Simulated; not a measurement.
# From LDA to G0W0: GeS (puckered monolayer (GeS type)), part 2 of 2

Wanted: the gap of GeS (puckered monolayer (GeS type)) with a many-body correction, and the time that it takes.

LDA, then G0W0 on it, plane waves, PAW. Known limits of the many-body steps: finite bands, screening cutoff and k mesh; no spin-orbit coupling in G0W0; screening cutoff under 40 eV in some runs; crude mesh.

So far. Step 2 (Relaxation): The program's warnings for this run: band table not solved further. Step 3 (Bands along the symmetry lines): Over mesh and path the gap is 1.173 eV, from k = (0.400, 0.000, 0.000) to k = (0.000, 0.400, 0.000). The least direct gap found is 1.364 eV, at k = (0.400, 0.000, 0.000). On the 6×6×1 mesh alone the same run gives 1.510 eV, so that mesh misses an edge of LDA: 1.510 − 1.173 = +0.337 eV. The program's warnings for this run: xc potential rough in thin density.

In doubt: masses and optical values from hybrid runs of this build are listed as unsure (in some of the runs), which bears on the screening that GW takes from such a start.

### Step 4. G0W0 on the 6×6×1 mesh

G0W0 replaces the xc potential by a self-energy built once from the orbitals of the start. Levels are corrected in the window of bands that the input names, at points of the mesh.

This step: G0W0 on LDA, plane waves, PAW.

input.yaml reads:

```yaml
crystal:
  lattice:
    - [3.9697421728, 0.0, 0.0]
    - [0.0, 3.7053960299, 0.0]
    - [0.0, 0.0, 28.0]
  atoms:
    - { symbol: Ge, position: [0.0914255249, 0.0, 0.5428873897] }
    - { symbol: S, position: [0.5085744751, 0.5, 0.5407494263] }
    - { symbol: Ge, position: [0.5914255249, 0.5, 0.4571126103] }
    - { symbol: S, position: [0.0085744751, 0.0, 0.4592505737] }
  periodic: [true, true, false]
kpoints:
  mp_grid: { grid: [6, 6, 1] }
hamiltonian:
  xc: lda
scf:
  occupations: { method: fixed }
  convergence: { dr2_threshold: 1.0e-10 }
gw:
  n_empty_bands: 1078
  ecut_chi: 110.0
  qp_bands: [v2, c2]
  qp_kpoints: band_edges
  screening: { model: contour_deformation }
```

Started as:

```console
$ dft run input.yaml --threads 3 --pin off --max-ram 92160MiB --backend cuda --events-out ev --progress --plain --runs-dir out --devices 1 --max-vram 13GiB  # rebuilt from the run's record
```

Numbers of over 12 decimals in the logs are rounded to 6 here.

Log:

```text
GPUs: using 1 of 1 available (devices: 1).
[...]
GPU FFT provider: cuFFT
GPU libraries: cuBLAS 13.8.2, cuFFT 12.4.0, cuSOLVER 12.3.4
Crystal: 4 atoms, lattice volume = 411.865 Å³
Basis set: ecut = 420 eV, 8021 PW (Γ)
Bands: 24, of which v1, the nominal top of the filled ones, is band 20 counted from 1 (19 counted from 0)
Symmetry: 4 space group operations
[...]
k-points: 16 of 36 (time reversal used)
[...]
GPU buffer pool allocated for 129600 grid points (all kernels)
[...]
SCF iter   1: F=—  HF=-10171.246321 eV  |F-HF|=—  |Δ(HF+E_count)|=         —  Δρ=2.85e-3  dr2=6.47e-2  ethr=1.77e-3  ⟨swp⟩=6.6  Hψ=1865  notcnv=0  defer=24
[...]
SCF iter  10: F=-10171.227277 eV  HF=-10171.227277 eV  |F-HF|=1.02e-10  |Δ(HF+E_count)|=  1.27e-11  Δρ=4.96e-8  dr2=1.05e-11  ethr=1.00e-12  ⟨swp⟩=10.8  Hψ=1742  notcnv=0
SCF 1 converged in 10 iterations: F = -10171.227277 eV  dr2 = 1.05e-11
[...]
NSCF: frozen V_eff on 16 k-points, pencils in batches of 32, up to order 96
the band table was solved once the SCF had ended and its energy, with any forces and stress, was formed, with the checks that follow a solve (2325 applications of the Hamiltonian). They found nothing against the state; the energy, forces and stress were not computed again (output.eigenvalues in the input reference)
[...]
G₀W₀ screening: q 1/16
[... further progress lines ...]
SCF converged after 10 iterations
Free energy (F): -10171.227277 eV
[...]
Internal energy: -10171.227277 eV  (E = F + TS)
E sigma→0 (E₀):  -10171.227277 eV
Fermi energy:    -4.815889 eV
[...]
--- Band table (eV; the first three rows and the last of 16) ---
  k-point 0: bands = [... 16 lower, -8.5755, -6.9972, -6.9647, -5.2859, -3.3055, -2.0603, -0.9301, -0.5485]
  k-point 1: bands = [... 16 lower, -8.3279, -7.0639, -6.2146, -5.4136, -3.1824, -1.7074, -1.2393, -1.0602]
  k-point 2: bands = [... 16 lower, -7.7581, -6.9348, -5.8444, -5.3423, -3.2580, -2.6112, -2.5016, -1.6871]
  k-point 15: bands = [... 16 lower, -9.0567, -9.0567, -6.7777, -6.7777, -1.2558, -1.2558, 0.5803, 0.5803]
--- G₀W₀: contour deformation, 7 samples at zero and on the imaginary axis and 1 off it, 36 q-points, 1078 empty bands' worth ---
  eigenvalues of the whole cell's RPA ε∞ on this k-mesh (on a slab, of 1 + 4πα/V) = 1.1650, 3.9626, 4.2017; static W/v taken at q = 0 is 0.468288
  gw.qp_kpoints: band_edges: 10 of 16 stored k-points solved, in 1 pass; an edge of the gap read off the rows below is read off those points alone
    valence top: of the k-points left out ik 13 came nearest to being solved in a further pass, in band 19 (counted from 1, as in the quasiparticle table): it holds the edge there only if its correction is more favourable than any solved in that band by at least 0.846 eV; those differ by 0.189 eV
    conduction bottom: of the k-points left out ik 7 came nearest to being solved in a further pass, in band 21 (counted from 1, as in the quasiparticle table): it holds the edge there only if its correction is more favourable than any solved in that band by at least 0.577 eV; those differ by 0.130 eV
    ik  band        ε_KS         Σx   Σc(E_QP)       V_xc       Z   E_QP_lin       E_QP  E_QP is
     0    19     -6.9647   -17.7634     2.0483   -15.2711  0.6958    -7.4160    -7.4086  root
     0    20     -5.2859   -17.3401     1.3766   -15.5409  0.7107    -5.7140    -5.7085  root
     0    21     -3.3055    -6.1897    -3.3461    -9.9724  0.7499    -2.8629    -2.8688  root
     0    22     -2.0603    -6.7624    -4.0944   -11.3463  0.7416    -1.5629    -1.5708  root
     1    19     -6.2146   -16.6857     1.3513   -14.9481  0.7058    -6.6066    -6.6009  root
     1    20     -5.4136   -17.2638     1.4096   -15.4129  0.7095    -5.8611    -5.8548  root
     1    21     -3.1824    -6.0175    -3.4666    -9.9543  0.7495    -2.7051    -2.7122  root
     1    22     -1.7074    -8.9363    -4.2426   -13.7761  0.7162    -1.0938    -1.1103  root
     2    19     -5.8444   -16.0522     1.2182   -14.4021  0.7086    -6.2830    -6.2764  root
     2    20     -5.3423   -16.3041     0.7856   -15.1592  0.7213    -5.7052    -5.7016  root
     2    21     -3.2580    -8.6526    -3.6223   -12.8180  0.7412    -2.7063    -2.7148  root
     2    22     -2.6112    -6.3425    -3.6721   -10.5364  0.7425    -2.0798    -2.0894  root
     3    19     -5.6085   -15.1047     0.5967   -14.1562  0.7218    -5.9639    -5.9603  root
     3    20     -5.6085   -15.1047     0.5967   -14.1562  0.7218    -5.9639    -5.9603  root
     3    21     -3.0655    -9.5070    -3.4250   -13.4347  0.7367    -2.5556    -2.5629  root
     3    22     -3.0655    -9.5070    -3.4250   -13.4347  0.7367    -2.5556    -2.5629  root
     4    19     -6.0745   -16.9498     1.3328   -15.2604  0.7020    -6.4345    -6.4311  root
     4    20     -5.5102   -17.1212     1.3999   -15.2871  0.7089    -5.9506    -5.9444  root
     4    21     -3.1753    -6.0904    -3.4315    -9.9845  0.7493    -2.7058    -2.7127  root
     4    22     -1.7049    -8.7616    -4.1793   -13.5056  0.7164    -1.1301    -1.1402  root
     5    19     -5.5699   -17.0984     1.1431   -15.5779  0.7150    -5.9515    -5.9473  root
     5    20     -5.4292   -16.8593     1.2242   -15.2149  0.7113    -5.8551    -5.8494  root
     5    21     -2.9916    -6.1358    -3.5333   -10.1574  0.7473    -2.4954    -2.5033  root
     5    22     -2.5760    -8.9499    -3.8579   -13.4012  0.7340    -1.9713    -1.9827  root
     6    19     -6.3112   -15.6897     1.1637   -14.1467  0.7060    -6.6962    -6.6904  root
     6    20     -5.3901   -16.4820     1.0335   -15.0418  0.7161    -5.8018    -5.7968  root
     6    21     -3.0184    -8.4315    -3.6845   -12.6790  0.7403    -2.4459    -2.4555  root
     6    22     -2.3144    -6.8671    -3.7681   -11.1743  0.7360    -1.7642    -1.7754  root
     8    19     -5.8902   -15.7984     1.0266   -14.3952  0.7091    -6.2720    -6.2668  root
     8    20     -4.8159   -16.7066     0.5039   -15.9315  0.7232    -5.0888    -5.0871  root
     8    21     -3.1146    -9.0188    -3.5380   -13.0792  0.7412    -2.5844    -2.5922  root
     8    22     -2.6382    -6.4627    -3.5880   -10.5515  0.7421    -2.1286    -2.1374  root
     9    19     -5.8763   -15.8495     0.9967   -14.4976  0.7126    -6.2357    -6.2315  root
     9    20     -5.2365   -16.5410     0.9048   -15.2624  0.7184    -5.6142    -5.6102  root
     9    21     -2.8282    -8.4369    -3.7271   -12.7311  0.7391    -2.2510    -2.2611  root
     9    22     -2.3160    -7.0692    -3.7524   -11.3641  0.7354    -1.7622    -1.7737  root
    12    19     -5.1926   -15.1189     0.2154   -14.6482  0.7269    -5.4495    -5.4479  root
    12    20     -5.1926   -15.1189     0.2154   -14.6482  0.7269    -5.4495    -5.4479  root
    12    21     -2.8318   -10.2944    -3.2866   -14.0746  0.7332    -2.3312    -2.3382  root
    12    22     -2.8318   -10.2944    -3.2866   -14.0746  0.7332    -2.3312    -2.3382  root
```

Elapsed: 3.3 min, on 1 × NVIDIA H100 80GB HBM3 (shared by 6 runs) with 3 threads of AMD EPYC 7R13 (Zen 3), shared host; peak memory 6.2 GiB; 5.5 min of CPU time.

Numbers from this step:

```
bands summed                                    : 1098
plane waves in the screening matrix             : 1103
q-points in the mesh                            : 36
G0W0 gap over the corrected points              : 2.218 eV
k of the valence top                            : 0.3333, 0, 0
k of the conduction bottom                      : 0, 0, 0
starting gap on the mesh                        : 1.510 eV
Z at the valence top                            : 0.7232
Z at the conduction bottom                      : 0.7499
least direct G0W0 gap over the corrected points : 2.495 eV
```

Over 10 of 16 irreducible mesh points the G0W0 gap is 2.218 eV, from k = (0.333, 0.000, 0.000) to k = Γ. The LDA gap of this run on the mesh is 1.510 eV. The two states that bound the G0W0 gap lie that far apart at the start, so the correction of the gap is 2.218 − 1.510 = +0.708 eV.

Labels follow the order of the start: v1 is the top filled band, c1 the lowest empty one; levels that stay degenerate share a row, the window can cut a multiplet, doubted levels are not marked in this list, bands outside the window were not corrected, and the list may be a part of the corrected levels. The levels before and after the correction (eV, zero at the valence-band top of each column):

```tsv
	conduction bottom	valence top
Kohn-Sham	1.51	0.00
G0W0	2.22	0.00
```

```tsv
	level	occupation	energy (eV)
Kohn-Sham	Γ v2	2	-2.149
Kohn-Sham	Γ v1	2	-0.470
Kohn-Sham	Γ c1	0	1.510
Kohn-Sham	Γ c2	0	2.756
Kohn-Sham	(0.333 0 0) v2	2	-1.074
Kohn-Sham	(0.333 0 0) v1	2	0.000
Kohn-Sham	(0.333 0 0) c1	0	1.701
Kohn-Sham	(0.333 0 0) c2	0	2.178
G0W0	Γ v2	2	-2.322
G0W0	Γ v1	2	-0.621
G0W0	Γ c1	0	2.218
G0W0	Γ c2	0	3.516
G0W0	(0.333 0 0) v2	2	-1.180
G0W0	(0.333 0 0) v1	2	0.000
G0W0	(0.333 0 0) c1	0	2.495
G0W0	(0.333 0 0) c2	0	2.950
```

The parts of the quasiparticle energy for the two states that bound the G0W0 gap, in eV on the run's own scale (QP = start + Σx + Σc − Vxc, with Σc at the quasiparticle energy):

```tsv
edge	k	band	start	Σx	Σc	Vxc	Z	QP
valence top	(0.333, 0.000, 0.000)	20	−4.816	−16.707	0.504	−15.931	0.723	−5.087
conduction bottom	Γ	21	−3.305	−6.190	−3.346	−9.972	0.750	−2.869
```

### Step 5. Spin-orbit coupling in LDA

This run has two-component orbitals with spin-orbit coupling.

This step: DFT, LDA with spin-orbit coupling, plane waves, PAW.

input.yaml, the sections that differ from step 4:

```yaml
kpoints:
  mp_grid: { grid: [6, 6, 1] }
  band_path:
    path: [[0, 0, 0], [0.5, 0, 0], [0.5, 0.5, 0], [0, 0.5, 0], [0, 0, 0]]
    npoints: 10
scf:
  occupations: { method: fermi_dirac, width: 0.02 }
  n_extra_bands: 10
magnetization:
  noncollinear: true
  spin_orbit: true
output:
  eigenvalues: true
  forces: true
  stress: true
  write_density: true
  write_potential: true
  elf: true
  volumetric_format: npy
# crystal, hamiltonian: as in step 4
# gw: removed
```

Log:

```text
[...]
GPUs: using 1 of 1 available (devices: 1).
[...]
non-collinear run that drives no moment, with spin-orbit: no starting moment large enough to seed its density (crystal.atoms[].spin), no starting occupations that ask for one, no magnetisation constraint and no magnetic field, so the semilocal B_xc is pinned to zero
[...]
GPU FFT provider: cuFFT
GPU libraries: cuBLAS 13.8.2, cuFFT 12.4.0, cuSOLVER 12.3.4
Crystal: 4 atoms, lattice volume = 411.865 Å³
Basis set: ecut = 420 eV, 8021 PW (Γ)
Bands: 50, of which v1, the nominal top of the filled ones, is band 40 counted from 1 (39 counted from 0)
Symmetry: 4 space group operations + 4 with time reversal
[...]
k-points: 16 of 36 (time reversal used)
Projection manifold: j_resolved (fully-relativistic pseudo-atomic orbitals)
[...]
GPU buffer pool allocated for 129600 grid points (all kernels)
[...]
SCF iter   1: F=—  HF=-10171.861446 eV  |F-HF|=—  |Δ(HF+E_count)|=         —  Δρ=1.47e-2  dr2=1.44e0  dr2_m=0.00e0 (ungated)  ethr=3.10e-3  |M|=0.00e0 ∫|m|=0.00e0 μB  |m|>n=0.0e0 m-floor=0.0e0 τ_xc=0.0e0  β_m=0.30  ⟨swp⟩=12.7  Hψ=4843  notcnv=0
[...]
spin=Noncollinear: Resta preconditioning applied to the charge; magnetization (m_x, m_y, m_z) channels mix plain (no charge-response kernel on spin).
SCF iter   2: F=—  HF=-10171.502478 eV  |F-HF|=—  |Δ(HF+E_count)|=   3.59e-1  Δρ=8.09e-3  dr2=3.04e-1  dr2_m=0.00e0 (ungated)  ethr=3.10e-3  |M|=0.00e0 ∫|m|=0.00e0 μB  |m|>n=0.0e0 m-floor=0.0e0 τ_xc=0.0e0  β_m=0.41  ⟨swp⟩=2.3  Hψ=1202  notcnv=0  defer=64
[...]
SCF iter   8: F=-10171.415296 eV  HF=-10171.415296 eV  |F-HF|=5.71e-8  |Δ(HF+E_count)|=   1.77e-6  Δρ=3.72e-6  dr2=5.35e-8  dr2_m=0.00e0 (ungated)  ethr=2.50e-10  |M|=0.00e0 ∫|m|=0.00e0 μB  |m|>n=0.0e0 m-floor=0.0e0 τ_xc=0.0e0  ⟨swp⟩=27.5  Hψ=9798  notcnv=0
SCF 1 converged in 8 iterations: F = -10171.415296 eV  dr2 = 5.35e-8
[...]
SCF converged after 8 iterations
Magnetization: |M| = 0.0000 μB,  M = (+0.0000, +0.0000, +0.0000) μB
Absolute magnetization: 0.0000 μB (∫|m|)
  site 0: m = (+0.0000, +0.0000, +0.0000) μB, |m| = 0.0000 μB  (R = 0.98 Å)
  site 1: m = (+0.0000, +0.0000, +0.0000) μB, |m| = 0.0000 μB  (R = 0.98 Å)
  site 2: m = (+0.0000, +0.0000, +0.0000) μB, |m| = 0.0000 μB  (R = 0.98 Å)
  site 3: m = (+0.0000, +0.0000, +0.0000) μB, |m| = 0.0000 μB  (R = 0.98 Å)
Free energy (F): -10171.415296 eV
[...]
Internal energy: -10171.415296 eV  (E = F + TS)
E sigma→0 (E₀):  -10171.415296 eV
Fermi energy:    -4.059414 eV
[...]
--- Forces (eV/Å), atoms counted from 1 ---
  atom   1  Ge     0.00038267     0.00000000     0.00081676
  atom   2  S     -0.00038479     0.00000000    -0.00292322
  atom   3  Ge     0.00038267     0.00000000    -0.00081676
  atom   4  S     -0.00038479     0.00000000     0.00292322
  max |Σ_I F_I| component: 4.25e-6 eV/Å
--- 2D stress c σ (N/m, compression-positive) ---
        0.011408      -0.000000       0.000000
       -0.000000       0.015871       0.000000
        0.000000       0.000000       0.000000
  P = ½ c Tr σ = 0.0136 N/m
--- Band table (eV; the first three rows and the last of 16) ---
  k-point 0: bands = [... 36 lower, -6.9401, -6.9401, -5.2860, -5.2860, -3.3095, -3.3095, -2.0621, -2.0621, ... 6 higher]
  k-point 1: bands = [... 36 lower, -6.2495, -6.1850, -5.4160, -5.4099, -3.1881, -3.1872, -1.7694, -1.6485 (-1.6485°), ... 6 higher]
  k-point 2: bands = [... 36 lower, -5.8534, -5.8403, -5.3560, -5.3286, -3.2916, -3.2411, -2.6425, -2.6154, ... 6 higher]
  k-point 15: bands = [... 36 lower, -6.7937, -6.7937, -6.7637, -6.7637, -1.2673, -1.2673, -1.2521, -1.2521, ... 6 higher]
  ° read free of the cell's end (the report's vacuum.weakly_bound_levels)
```

The job ended after 13 s (1 × NVIDIA H100 80GB HBM3 (shared by 6 runs) with 3 threads; peak memory 1.7 GiB).

This step gave:

```
filled bands                    : 40
gap                             : 1.137 eV
valence top at                  : k = (0.400, 0.000, 0.000)
conduction bottom at            : k = (0.000, 0.400, 0.000)
least direct gap                : 1.356 eV
cell height                     : 28.00 Å
thickness between outer atoms   : 2.402 Å
ionisation potential (top face) : 4.680 eV
electron affinity (top face)    : 3.544 eV
```

Over mesh and path the gap is 1.137 eV, from k = (0.400, 0.000, 0.000) to k = (0.000, 0.400, 0.000). The least direct gap found is 1.356 eV, at k = (0.400, 0.000, 0.000). On the 6×6×1 mesh alone the same run gives 1.506 eV, so that mesh misses an edge of LDA+SOC: 1.506 − 1.137 = +0.369 eV. LDA+SOC against LDA: 1.137 − 1.173 = −0.036 eV, with the same mesh, set of files (read in its fully relativistic form for the spin-orbit run) and cutoff, and both edges at the same k points. The program's warnings for this run: xc potential rough in thin density.

### Step 6. Side by side

Each gap is the least one over the points named; times are wall times on shared hosts, not benchmarks. A G0W0 time includes the run's own self-consistent start. Rows marked * are further runs, not shown as steps, whose inputs differ from the G0W0 step on the same start in the columns given; solver thresholds can differ too.

```tsv
level	mesh	files, cutoff	bands summed, screening	points	gap (eV)	valence top	conduction bottom	least direct gap (eV)	time
LDA	6×6×1	soft_2 PAW, 420 eV	-	mesh and path	1.173	(0.400, 0.000, 0.000)	(0.000, 0.400, 0.000)	1.364	16 s
LDA+SOC	6×6×1	soft_2 PAW, 420 eV	-	mesh and path	1.137	(0.400, 0.000, 0.000)	(0.000, 0.400, 0.000)	1.356	13 s
G0W0@LDA*	6×6×1	soft_2 PAW, 420 eV	197, 33 eV	10 of 16 irreducible mesh points	1.911	(0.333, 0.000, 0.000)	Γ	2.316	32 s
G0W0@LDA*	6×6×1	soft_2 PAW, 420 eV	521, 66 eV	10 of 16 irreducible mesh points	2.081	(0.333, 0.000, 0.000)	Γ	2.409	83 s
G0W0@LDA	6×6×1	soft_2 PAW, 420 eV	1098, 110 eV	10 of 16 irreducible mesh points	2.218	(0.333, 0.000, 0.000)	Γ	2.495	3.3 min
G0W0@LDA*	8×8×1	soft_2 PAW, 420 eV	521, 66 eV	14 of 25 irreducible mesh points	1.877	(0.375, 0.000, 0.000)	(0.000, 0.375, 0.000)	2.043	2.8 min
G0W0@LDA*	2×2×1	soft_2 PAW, 420 eV	521, 66 eV	all 4 irreducible mesh points	1.881	(-0.500, 0.000, 0.000)	Γ	2.076	13 s
G0W0@LDA*	4×4×1	soft_2 PAW, 420 eV	521, 66 eV	6 of 9 irreducible mesh points	2.505	(-0.500, 0.000, 0.000)	Γ	2.735	41 s
```

### Step 7. Outcome

| Property | Result |
| --- | --- |
| LDA gap over mesh and path | 1.173 eV, from k = (0.400, 0.000, 0.000) to k = (0.000, 0.400, 0.000) |
| G0W0@LDA gap over 10 of 16 irreducible mesh points | 2.218 eV, from k = (0.333, 0.000, 0.000) to k = Γ |
| LDA+SOC gap over mesh and path | 1.137 eV |
| GW settings | 6×6×1 mesh, 1078 empty bands, screening to 110 eV |
| known limits | finite bands, screening cutoff and k mesh; no spin-orbit coupling in G0W0; screening cutoff under 40 eV in some runs; crude mesh |

**Reading.** Over 10 of 16 irreducible mesh points the G0W0 gap is 2.218 eV, from k = (0.333, 0.000, 0.000) to k = Γ. The LDA gap of this run on the mesh is 1.510 eV. The two states that bound the G0W0 gap lie that far apart at the start, so the correction of the gap is 2.218 − 1.510 = +0.708 eV. The valence state moves by −5.087 − (−4.816) = −0.271 eV and the conduction state by −2.869 − (−3.305) = +0.436 eV, on the run's own scale; with 197 bands the edge states move by +0.343 and +0.744 eV, so the split between the edges depends on the bands and cutoff. Over mesh and path, LDA puts the valence top at k = (0.400, 0.000, 0.000) and conduction bottom at k = (0.000, 0.400, 0.000), where no G0W0 correction was computed. The G0W0 gap over the whole zone is therefore not known from this run; at its settings it can only be equal to or under the 2.218 eV found, and no correction is carried over from another point. For the start itself the gap is 1.173 eV over mesh and path and 1.510 eV on the mesh of the G0W0 run. From 197 bands and 33 eV to 1098 bands and 110 eV the gap moves by 2.218 − 1.911 = +0.307 eV (rung by rung 1.911, 2.081, 2.218 eV); bands and screening cutoff rise together, so their parts are not told apart. A line in one over the bands through the two highest rungs gives 2.218 + (2.218 − 2.081) × 521 / (1098 − 521) = 2.342 eV, and through the pair below 2.081 + (2.081 − 1.911) × 197 / (521 − 197) = 2.184 eV. The two differ by 0.158 eV, not under the 0.030 eV asked, so the law does not hold well over these rungs and the limit is not known. With the 8×8×1 mesh in place of the 6×6×1 mesh and all else as in the G0W0@LDA row with 521 bands, the gap differs by 1.877 − 2.081 = −0.204 eV, and that of the start by 1.207 − 1.510 = −0.303 eV; an edge lies at another k point, so this need not be the shift of one pair of states. With the 2×2×1 mesh in place of the 6×6×1 mesh and all else as in the G0W0@LDA row with 521 bands, the gap differs by 1.881 − 2.081 = −0.200 eV, and that of the start by 1.823 − 1.510 = +0.313 eV; an edge lies at another k point, so this need not be the shift of one pair of states. With the 4×4×1 mesh in place of the 6×6×1 mesh and all else as in the G0W0@LDA row with 521 bands, the gap differs by 2.505 − 2.081 = +0.424 eV, and that of the start by 1.886 − 1.510 = +0.376 eV; an edge lies at another k point, so this need not be the shift of one pair of states. G0W0 on other starts in this series, not shown as steps and not all at these settings: 2.442 eV on HSE06 (6×6×1, soft_2 PAW, 521 bands, 66 eV). LDA+SOC against LDA: 1.137 − 1.173 = −0.036 eV, with the same mesh, set of files (read in its fully relativistic form for the spin-orbit run) and cutoff, and both edges at the same k points. What spin-orbit coupling does to the G0W0 levels was not computed, so no sum with the G0W0 gap is formed. The G0W0 runs are scalar-relativistic. G0W0 is shown with one set of atomic data (soft_2 PAW), so the error from the files is not known here. A screening cutoff under 40 eV is crude: G0W0@LDA with 197 bands at 33 eV. The 2×2×1 mesh is crude for this cell: the images of its supercell lie only 7 Å apart.

[Paths, hosts, dates, memory and timing lines, banners, echoed tables and standing remarks are left out of the program output.]

[Logs are printed without paths, hosts, clocks, repeated set-up lines and the standing remarks that a program may print on its own settings, such as how far it seeks lower states.]

[Runs of the session that timed out or met a known fault of the program may be left out.]

[Cells called generated may have been cut or substituted from an entry of the Crystallography Open Database or the Materials Project.]

[Hosts, paths, dates, database ids (printed as entryN), source tags and the programs' standing remarks are cut or masked in the printed files.]
